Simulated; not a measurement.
## The MXene Nb2C1: bands and core levels

What would XPS and angle-resolved spectra of the MXene Nb2C1 look like?

Calculated with an electronic-structure code; DFT, PBE, plane-wave PAW, default files, scalar-relativistic, in the first sound run; inputs show where later runs differ.

Report form: the programs' logs are mostly left out.

**1. Set-up**

The cell holds 12 atoms: 8 Nb and 4 C. Cell: a = 6.280 Å, b = 6.280 Å, c = 17.400 Å, α = 90.0°, β = 90.0°, γ = 120.0°. It derives from Nb2C1. How the cell was made: MXene sheet; termination: bare; lattice typed at the start. Regions: L1, 4 atoms (4 Nb); L2, 4 atoms (4 C); L3, 4 atoms (4 Nb). Vacuum lies along c.

**2. Relaxation**

Levels and vacuum steps follow bond lengths, so the atoms are relaxed first.

The input, input.yaml:

```yaml
crystal:
  lattice:
    - [6.28, 0.0, 0.0]
    - [-3.14, 5.4386395358, 0.0]
    - [0.0, 0.0, 17.4]
  atoms:
    - { symbol: Nb, position: [0.333333333, 0.666666667, 0.568965517] }
    - { symbol: Nb, position: [0.333333333, 0.166666667, 0.568965517] }
    - { symbol: Nb, position: [0.833333333, 0.666666667, 0.568965517] }
    - { symbol: Nb, position: [0.833333333, 0.166666667, 0.568965517] }
    - { symbol: C, position: [0.166666667, 0.333333333, 0.5] }
    - { symbol: C, position: [0.166666667, 0.833333333, 0.5] }
    - { symbol: C, position: [0.666666667, 0.333333333, 0.5] }
    - { symbol: C, position: [0.666666667, 0.833333333, 0.5] }
    - { symbol: Nb, position: [0.0, 0.0, 0.431034483] }
    - { symbol: Nb, position: [0.0, 0.5, 0.431034483] }
    - { symbol: Nb, position: [0.5, 0.0, 0.431034483] }
    - { symbol: Nb, position: [0.5, 0.5, 0.431034483] }
kpoints:
  mp_grid: { grid: [6, 6, 1] }
scf:
  occupations: { method: fermi_dirac, width: 0.05 }
  n_extra_bands: 11
hamiltonian:
  xc: pbe
  pseudopotentials: { kind: paw }
output:
  forces: true
  write_potential: true
  volumetric_format: []
relax:
  f_tol: 0.03
  max_steps: 45
  cell: { fix: [c, alpha, beta] }
```

On the command line:

```bash
$ dft run input.yaml --threads 4 --pin off --max-ram 14336MiB --backend cpu --events-out ev --progress --plain --runs-dir out
```

The job ended after 23 s (4 threads of Arm Neoverse V1, shared host; peak memory 1.4 GiB).

The steps of the relaxation:

| step | energy less that of the first step (eV) | largest force component (eV/Å) | pressure (GPa) | volume (Å³) |
| --- | --- | --- | --- | --- |
| 1 | 0.0000 | 0.5138 | -1.47 | 594.29 |
| 2 | -0.0513 | 0.3112 | 0.80 | 583.00 |
| 3 | -0.0698 | 0.0369 | -0.01 | 585.73 |
| 4 | -0.0701 | 0.0049 | 0.01 | 586.15 |
| 5* | -0.0681 | 0.0048 | 0.01 | 586.15 |

Relaxation steps marked * repeat the geometry before them on a plane-wave basis chosen anew for their cell, so energy and pressure can jump there.

Forces are held to the 48 operations that the run works with; a distortion that breaks them can't arise in this run.

```
cell as run  before  after  change
      a (Å)   6.280  6.237  -0.7 %
      b (Å)   6.280  6.237  -0.7 %
```

The atoms that moved most (Å, along periodic axes as changes of fractional coordinates times the final cell, across vacuum about the mean position):

| atom | dx | dy | dz | length |
| --- | --- | --- | --- | --- |
| Nb1 | 0.000 | 0.000 | -0.014 | 0.014 |
| Nb2 | 0.000 | 0.000 | -0.014 | 0.014 |
| Nb3 | 0.000 | 0.000 | -0.014 | 0.014 |
| Nb4 | 0.000 | 0.000 | -0.014 | 0.014 |
| Nb12 | 0.000 | 0.000 | 0.014 | 0.014 |
| Nb11 | 0.000 | 0.000 | 0.014 | 0.014 |
| Nb10 | 0.000 | 0.000 | 0.014 | 0.014 |
| Nb9 | 0.000 | 0.000 | 0.014 | 0.014 |

This step gave:

```yaml
free_energy: -37418.2413 eV
energy_at_zero_smearing: -37418.1953 eV
smearing_term_ts: 0.09211 eV
fermi_energy: 1.916 eV
symmetry_operations: 48
pressure: 0.007731 GPa
work_function_upper_face: 4.531 eV
work_function_lower_face: 4.531 eV
```

The relaxation ends with a largest force component of 0.0048 eV/Å.

**3. Bands by layer**

The main run: bands along the zone's path, each state's share in the top and middle regions, the DOS and the planar potential. The cell holds 4 small cells, so the bands are unfolded.

The input, input.yaml:

```yaml
crystal:
  lattice:
    - [6.2368488777, 0.0, 0.0]
    - [-3.1184244388, 5.4012695676, 0.0]
    - [0.0, 0.0, 17.4]
  atoms:
    - { symbol: Nb, position: [0.3333333333, 0.6666666667, 0.5681783911] }
    - { symbol: Nb, position: [0.3333333333, 0.1666666667, 0.5681783911] }
    - { symbol: Nb, position: [0.8333333333, 0.6666666667, 0.5681783911] }
    - { symbol: Nb, position: [0.8333333333, 0.1666666667, 0.5681783911] }
    - { symbol: C, position: [0.1666666667, 0.3333333333, 0.5] }
    - { symbol: C, position: [0.1666666667, 0.8333333333, 0.5] }
    - { symbol: C, position: [0.6666666667, 0.3333333333, 0.5] }
    - { symbol: C, position: [0.6666666667, 0.8333333333, 0.5] }
    - { symbol: Nb, position: [0.0, 0.0, 0.4318216089] }
    - { symbol: Nb, position: [0.0, 0.5, 0.4318216089] }
    - { symbol: Nb, position: [0.5, 0.0, 0.4318216089] }
    - { symbol: Nb, position: [0.5, 0.5, 0.4318216089] }
kpoints:
  mp_grid: { grid: [6, 6, 1] }
scf:
  occupations: { method: fermi_dirac, width: 0.05 }
  n_extra_bands: 12
hamiltonian:
  xc: pbe
  pseudopotentials: { kind: paw }
output:
  forces: true
  write_potential: true
  volumetric_format: []
  dos:
    projected: true
    de: 0.05
    e_range: [-30, 12]
    method: { smearing: { sigma: 0.15, scheme: gaussian } }
  eigenstates:
    kpoints:
      - [-0.33333333, -0.33333333, 0.0]
      - [-0.375, -0.375, 0.0]
      - [-0.41666667, -0.41666667, 0.0]
      - [-0.45833333, -0.45833333, 0.0]
      - [0.5, 0.5, 0.0]
      - [0.45833333, 0.45833333, 0.0]
      # [... 29 more points ...]
      - [-0.25, 0.5, 0.0]
      - [-0.29166667, -0.41666667, 0.0]
    e_range: [-8.0, 4.0]
    unfold:
      supercell_matrix: [[2, 0, 0], [0, 2, 0], [0, 0, 1]]
      layers:
        axis: 3
        edges: [0.201936, 0.403086, 0.465517, 0.534483, 0.596913, 0.798063]
```

Run time: 27 s. Hardware: 4 threads; peak memory 1.6 GiB.

Numbers from this step:

```
zero of energy                                 : Fermi level
share of occupied states in no projected shell : 0.0122 of the occupied states in the window
DOS at the Fermi level                         : 11.14 states/eV/cell
work function, upper face                      : 4.532 eV
work function, lower face                      : 4.532 eV
```

A(k,E), total over k along the path and E. Zero: Fermi level.

Ten even steps from '_' (0.01 eV⁻¹) to '@' (4.91 eV⁻¹), each cell a mean:
```
__________::::__::****==::--++++==::==++__________::--______
--------::__::--..______________..++==______________..------
....__..::--..--**==..______..--**--______::**####==..__....
______..::==**--::==@@@@%%@@@@**..____..==++::__..==**--____
--==----::....========##@@%%++========++--__________..++**--
@@##--::::::::--==**##++====****======::________________--%%
__::++++--::::::==::__________::--..__________________..::..
______..------::__________________--..________________::____
__________________________________..--..____________--______
______________________________________::--..____..--..______
________________________________________..--------__________
____________________________________________________________
--------..____..----------------------==========--::--------
______..==**==::....==++==++++::..__..--========++++--..____
::----==--::==::::--..________::------..____________..----::
**++==------==**--______________..::..________________::++**
______......____::::__________..--------::..____..::--::____
__________________..--..__..::--________::--------..________
______________________::----..______________________________
____________________________________________________________
____________________________________________________________
____________________________________________________________
```
Columns: k along the path (Å⁻¹) from 0 to 3.18; rows upwards: E (eV) from -7.7 to 1.19.

A(k,E), top over k along the path and E. Zero: Fermi level.

Values in eV⁻¹, 12 rows by 16 columns, each cell a mean:
```
0.15 0.22 0.16 0.30 0.16 0.26 0.11 0.18 0.28 0.36 0.23 0.04 0.05 0.11 0.25 0.16
0.16 0.12 0.30 0.34 0.45 0.36 0.16 0.24 0.44 0.19 0.08 0.47 0.60 0.54 0.19 0.15
0.32 0.24 0.21 0.27 0.43 0.70 1.00 0.91 0.51 0.41 0.51 0.16 0.03 0.05 0.31 0.36
0.21 0.27 0.23 0.23 0.25 0.21 0.18 0.18 0.25 0.21 0.05 0.01 0.01 0.01 0.05 0.16
0.01 0.02 0.06 0.06 0.02 0.01 0.01 0.01 0.02 0.08 0.05 0.01 0.01 0.02 0.09 0.01
0.01 0.01 0.01 0.01 0.01 0.01 0.01 0.01 0.01 0.01 0.05 0.09 0.09 0.08 0.01 0.01
0.03 0.03 0.01 0.01 0.02 0.02 0.02 0.02 0.02 0.03 0.04 0.05 0.04 0.03 0.03 0.03
0.02 0.05 0.10 0.09 0.05 0.06 0.04 0.05 0.05 0.03 0.05 0.06 0.07 0.08 0.06 0.02
0.09 0.07 0.05 0.07 0.08 0.01 0.00 0.01 0.03 0.07 0.02 0.01 0.01 0.01 0.05 0.09
0.00 0.00 0.00 0.00 0.02 0.07 0.05 0.06 0.05 0.02 0.04 0.05 0.05 0.04 0.01 0.00
0.00 0.00 0.00 0.00 0.00 0.01 0.03 0.02 0.00 0.00 0.00 0.00 0.00 0.00 0.00 0.00
0.00 0.00 0.00 0.00 0.00 0.00 0.00 0.00 0.00 0.00 0.00 0.00 0.00 0.00 0.00 0.00
```
Columns: k along the path (Å⁻¹) from 0 to 3.18; rows upwards: E (eV) from -7.7 to 1.19.

A(k,E), middle over k along the path and E. Zero: Fermi level.

Ten even steps from '0' (0.01 eV⁻¹) to '9' (2.12 eV⁻¹), each cell a mean:
```
000000000222112210120000001000
001100010000000002100000000100
000001012100000121000011100000
000001211133333200000000001000
000000011112221111010000000111
221000011221112211000000000002
001110011000000010000000000010
000011110000000001000000000100
000000000000000000100000001000
000000000000000000011000010000
000000000000000000000122100000
000000000000000000000000000000
222210124444443455556665422322
000146532256566311134444574100
345542323410001343310000002553
986544563000000012100000000379
001111001100000022342110135310
000000000121001100002344420000
000000000001210000000000000000
000000000000000000000000000000
000000000000000000000000000000
000000000000000000000000000000
```
Columns: k along the path (Å⁻¹) from 0 to 3.18; rows upwards: E (eV) from -7.7 to 1.19.

Peaks of A(k,E) at the labelled points: for each region the eleven nearest the zero at most, each over 6 % of that point's highest, less those above the energy where the solved bands run out; weight and spread sum the levels within three half widths or 0.3 eV, so near peaks share levels. Peaks of the spectral function, the first 40 of 44 rows:

| point | weight on | E (eV) | A (1/eV) | weight near the peak | rms spread of levels (eV) |
| --- | --- | --- | --- | --- | --- |
| K | total | -4.98 | 7.96 | 2 | 0 |
| K | total | -3.78 | 3.982 | 1 | 0 |
| K | total | -1 | 5.604 | 3 | 0.078 |
| K | total | -0.86 | 8.707 | 3 | 0.078 |
| K | total | 0.48 | 4.033 | 1 | 0 |
| K | top | -4.98 | 0.327 | 0.082 | 0 |
| K | top | -3.78 | 0.1 | 0.025 | 0 |
| K | top | -1 | 0.863 | 0.418 | 0.082 |
| K | top | -0.86 | 1.124 | 0.418 | 0.082 |
| K | top | 0.48 | 0.936 | 0.234 | 0 |
| K | middle | -4.98 | 5.2 | 1.309 | 0 |
| K | middle | -3.78 | 1.299 | 0.324 | 0 |
| K | middle | -1 | 0.696 | 0.359 | 0.08 |
| K | middle | -0.86 | 1.022 | 0.359 | 0.08 |
| K | middle | 0.48 | 0.437 | 0.107 | 0 |
| Γ | total | -6.24 | 3.977 | 1 | 0 |
| Γ | total | -4.08 | 7.917 | 2 | 0 |
| Γ | total | -1.02 | 4.288 | 1 | 0 |
| Γ | total | -0.52 | 8.682 | 4 | 0.113 |
| Γ | total | -0.3 | 8.936 | 4 | 0.113 |
| Γ | top | -6.24 | 0.235 | 0.059 | 0 |
| Γ | top | -4.08 | 0.168 | 0.042 | 0 |
| Γ | top | -1.02 | 0.985 | 0.228 | 0 |
| Γ | top | -0.52 | 2.8 | 0.822 | 0.079 |
| Γ | middle | -6.24 | 1.014 | 0.254 | 0 |
| Γ | middle | -4.08 | 4.252 | 1.076 | 0 |
| Γ | middle | -1.02 | 0.602 | 0.14 | 0 |
| Γ | middle | -0.5 | 1.1 | 0.576 | 0.108 |
| Γ | middle | -0.3 | 1.468 | 0.576 | 0.108 |
| M | total | -5.84 | 3.995 | 1 | 0 |
| M | total | -4.14 | 4.763 | 2 | 0.085 |
| M | total | -3.98 | 4.766 | 2 | 0.085 |
| M | total | -3.06 | 4.002 | 1 | 0 |
| M | total | 0.22 | 7.886 | 2 | 0.007 |
| M | top | -5.84 | 0.154 | 0.038 | 0 |
| M | top | -4.14 | 0.197 | 0.081 | 0.084 |
| M | top | -3.98 | 0.192 | 0.081 | 0.084 |
| M | top | -3.06 | 0.301 | 0.075 | 0 |
| M | top | 0.22 | 2.072 | 0.526 | 0.007 |
| M | middle | -5.84 | 2.164 | 0.542 | 0 |

The DOS has structure finer than the step of the table below, so its rows give means over 1 eV, whole bins alone (the curve runs from -13.6 to 1.38 eV). Peaks (eV: height): total -11.0: 17.4, -4.0: 24.9, -0.4: 17.4, 1.3: 12.8; Nb 4d -4.0: 11.5, -0.4: 13.3, 0.6: 8.51, 1.3: 11.2; C 2p -5.3: 5.24, -4.0: 12.7; Nb 5s -11.2: 1.63, -5.3: 1.38, -0.7: 3.13; C 2s -11.0: 9.93.

* holds the states left over by the projection beside any projected weight of its own. Table of DOS by E, zero at the Fermi level; means over each step; values in states/eV/cell:

| E (eV) | total | Nb 4d | C 2p | Nb 5s | C 2s | Nb 5p* |
| --- | --- | --- | --- | --- | --- | --- |
| -13 | 0 | 0 | 0 | 0 | 0 | 0 |
| -12 | 0.807 | 0.0511 | 0.00249 | 0.299 | 0.419 | 0.0351 |
| -11 | 7.19 | 2.01 | 0.0178 | 0.802 | 4.03 | 0.333 |
| -10 | 8.1e-5 | 3.0e-5 | 0 | 0 | 4.6e-5 | 3.7e-6 |
| -9 | 0 | 0 | 0 | 0 | 0 | 0 |
| -8 | 0 | 0 | 0 | 0 | 0 | 0 |
| -7 | 0.00104 | 4.2e-4 | 3.8e-4 | 2.4e-4 | 0 | 3.9e-6 |
| -6 | 3.49 | 1.40 | 1.50 | 0.502 | 0.00172 | 0.0820 |
| -5 | 8.27 | 3.40 | 3.84 | 0.782 | 0.0165 | 0.231 |
| -4 | 12.2 | 5.56 | 6.20 | 0.167 | 0.00351 | 0.298 |
| -3 | 1.99 | 1.91 | 0.0358 | 0.00885 | 0.00693 | 0.0261 |
| -2 | 4.55 | 4.31 | 0.117 | 0.0443 | 0.00830 | 0.0616 |
| -1 | 10.3 | 7.88 | 0.155 | 1.77 | 0.189 | 0.322 |
| 0 | 11.8 | 9.12 | 0.437 | 1.43 | 0.281 | 0.528 |

This run's widths, added to any smearing of the DOS itself: Gaussian 0.3 eV, Lorentzian 0.05 eV plus 0.03 an eV of depth. The intensity by binding energy, zero at the Fermi level; values in % of the maximum within 13 eV:

| binding energy (eV) | 21.2 eV | 100 eV | 1486.7 eV | 8047.8 eV |
| --- | --- | --- | --- | --- |
| -1.0 | 0.649 | 0.236 | 0.716 | 0.633 |
| -0.5 | 1.45 | 0.435 | 1.67 | 1.49 |
| 0.0 | 33.8 | 8.80 | 40.2 | 34.4 |
| 0.5 | 80.2 | 15.4 | 98.8 | 99.6 |
| 1.0 | 56.5 | 13.5 | 70.8 | 73.1 |
| 1.5 | 29.8 | 3.19 | 33.9 | 18.5 |
| 2.0 | 30.6 | 2.97 | 34.1 | 16.2 |
| 2.5 | 24.6 | 2.72 | 27.1 | 12.5 |
| 3.0 | 15.4 | 2.69 | 16.2 | 7.53 |
| 3.5 | 13.2 | 8.62 | 8.55 | 4.42 |
| 4.0 | 93.1 | 65.0 | 55.7 | 27.8 |
| 4.5 | 61.0 | 42.9 | 38.1 | 26.1 |
| 5.0 | 38.0 | 28.1 | 24.4 | 24.3 |
| 5.5 | 44.0 | 32.7 | 29.3 | 34.4 |
| 6.0 | 15.2 | 11.2 | 10.6 | 13.4 |
| 6.5 | 2.97 | 2.37 | 2.16 | 2.64 |
| 7.0 | 1.22 | 1.18 | 0.950 | 1.04 |
| 7.5 | 0.773 | 0.952 | 0.678 | 0.743 |
| 8.0 | 0.581 | 0.963 | 0.598 | 0.680 |
| 8.5 | 0.500 | 1.15 | 0.624 | 0.746 |
| 9.0 | 0.502 | 1.58 | 0.772 | 0.964 |
| 9.5 | 0.628 | 2.57 | 1.16 | 1.49 |
| 10.0 | 1.12 | 5.39 | 2.33 | 2.98 |
| 10.5 | 4.20 | 20.4 | 8.71 | 10.5 |
| 11.0 | 17.6 | 93.7 | 39.4 | 49.5 |
| 11.5 | - | 54.2 | 21.4 | 37.7 |
| 12.0 | - | 13.1 | 5.09 | 9.85 |
| 12.5 | - | 4.06 | 1.65 | 2.76 |
| 13.0 | - | 2.03 | 0.850 | 1.33 |
| 13.5 | - | 1.24 | 0.531 | 0.801 |

Maxima picked by a test of local sharpness, so broad peaks and shoulders can be missing; peaks within 0.45 eV of a curve's cut are left out. Valence peaks, by row:

| photon energy (eV) | binding energy (eV) | height (% of the maximum within 13 eV) | main shell | its share (%) |
| --- | --- | --- | --- | --- |
| 21.2 | 5.35 | 46.69 | Nb 4d | 50.13 |
| 21.2 | 4.1 | 100 | Nb 4d | 51.01 |
| 21.2 | 2.15 | 34.16 | Nb 4d | 96.58 |
| 21.2 | 1.55 | 30.26 | Nb 4d | 96.95 |
| 21.2 | 0.45 | 81.51 | Nb 4d | 96.55 |
| 100 | 11.1 | 100 | C 2s | 97.73 |
| 100 | 5.35 | 34.92 | C 2p | 91.05 |
| 100 | 4.1 | 69.78 | C 2p | 96.25 |
| 100 | 0.9 | 14.64 | C 2s | 44.99 |
| 100 | 0.35 | 16.45 | C 2s | 36.69 |
| 1487 | 11.1 | 41.72 | C 2s | 52.36 |
| 1487 | 5.35 | 30.65 | Nb 4d | 87.28 |
| 1487 | 4.1 | 60.07 | Nb 4d | 97.05 |
| 1487 | 2.15 | 38.1 | Nb 4d | 98.97 |
| 1487 | 1.55 | 34.19 | Nb 4d | 98.05 |
| 1487 | 0.45 | 100 | Nb 4d | 89.94 |
| 8048 | 11.15 | 55.35 | C 2s | 49.56 |
| 8048 | 5.4 | 35.47 | Nb 5s | 66.05 |
| 8048 | 4.15 | 31.07 | Nb 4d | 77.59 |
| 8048 | 2.15 | 17.78 | Nb 4d | 89.31 |
| 8048 | 0.55 | 100 | Nb 5s | 60.56 |

From the Fermi level. Planar mean, electrostatic potential against z:

z (Å), planar mean, electrostatic potential (eV) and a bar from the least value:
```
        0        4.5 ##############################
        1        4.5 ##############################
        2        4.5 ##############################
        3        4.5 ##############################
        4        4.5 ##############################
        5        4.3 ##############################
        6        2.5 ############################
        7      -11.8 ##########
        8      -13.9 #######
        9      -10.1 ############
       10      -19.6 
       11        0.0 ########################
       12        4.0 #############################
       13        4.5 ##############################
       14        4.5 ##############################
       15        4.5 ##############################
       16        4.5 ##############################
       17        4.5 ##############################
```

Shapes are the site's partial DOS without matrix elements, which overweights lines from ligand s bands. Intensity against emission energy less the core level's binding energy, zero at the Fermi level; read off at these points; values in % of the unpolarised maximum:

| emission energy less the core level's binding energy (eV) | Nb L-beta2 | C K | C K, E along x | C K, E along y | C K, E along z |
| --- | --- | --- | --- | --- | --- |
| -13.50 | 3.34 | 0.0720 | 0.0747 | 0.0747 | 0.0666 |
| -13.00 | 4.39 | 0.0830 | 0.0870 | 0.0870 | 0.0749 |
| -12.50 | 6.14 | 0.0995 | 0.107 | 0.107 | 0.0848 |
| -12.00 | 9.07 | 0.139 | 0.161 | 0.161 | 0.0968 |
| -11.50 | 13.0 | 0.284 | 0.371 | 0.371 | 0.112 |
| -11.00 | 14.8 | 0.326 | 0.424 | 0.424 | 0.131 |
| -10.50 | 12.5 | 0.201 | 0.224 | 0.224 | 0.154 |
| -10.00 | 9.45 | 0.206 | 0.217 | 0.217 | 0.185 |
| -9.50 | 7.77 | 0.245 | 0.254 | 0.254 | 0.227 |
| -9.00 | 7.30 | 0.305 | 0.315 | 0.315 | 0.286 |
| -8.50 | 7.69 | 0.398 | 0.410 | 0.410 | 0.372 |
| -8.00 | 8.87 | 0.545 | 0.562 | 0.562 | 0.510 |
| -7.50 | 11.1 | 0.804 | 0.829 | 0.829 | 0.756 |
| -7.00 | 14.9 | 1.36 | 1.38 | 1.38 | 1.32 |
| -6.50 | 21.7 | 3.35 | 3.00 | 3.00 | 4.05 |
| -6.00 | 32.3 | 15.9 | 15.6 | 15.6 | 16.5 |
| -5.50 | 44.5 | 45.2 | 53.3 | 53.3 | 28.8 |
| -5.00 | 55.0 | 40.6 | 47.7 | 47.7 | 26.5 |
| -4.50 | 64.0 | 62.7 | 61.0 | 61.0 | 65.9 |
| -4.12 | 66.4 | 99.1 | 86.3 | 86.3 | 125 |
| -4.00 | 65.8 | 93.3 | 81.4 | 81.4 | 117 |
| -3.50 | 59.7 | 14.2 | 11.6 | 11.6 | 19.4 |
| -3.00 | 59.3 | 3.39 | 3.12 | 3.12 | 3.92 |
| -2.50 | 66.4 | 2.45 | 2.30 | 2.30 | 2.76 |
| -2.00 | 75.1 | 2.30 | 1.90 | 1.90 | 3.10 |
| -1.50 | 85.3 | 1.84 | 1.43 | 1.43 | 2.65 |
| -1.00 | 97.2 | 2.16 | 2.19 | 2.19 | 2.09 |
| -0.72 | 99.9 | 3.32 | 2.77 | 2.77 | 4.41 |
| -0.50 | 97.1 | 4.28 | 3.07 | 3.07 | 6.64 |
| 0.00 | 74.4 | 3.03 | 2.05 | 2.05 | 4.06 |
| 0.50 | 46.0 | 0.332 | 0.285 | 0.285 | 0.391 |
| 1.00 | 27.9 | 0.212 | 0.196 | 0.196 | 0.239 |

(Part 1 of 2 ends here.)

[Logs are printed without paths, hosts, clocks, repeated set-up lines and the standing remarks that a program may print on its own settings, such as how far it seeks lower states.]

[Hosts, paths, dates, database ids (printed as entryN), source tags and the programs' standing remarks are cut or masked in the printed files.]

[Maps of the electrostatic potential energy from the program leave out the sawtooth potential of an applied field or a dipole correction, so their vacuum need not be flat; work functions include it.]
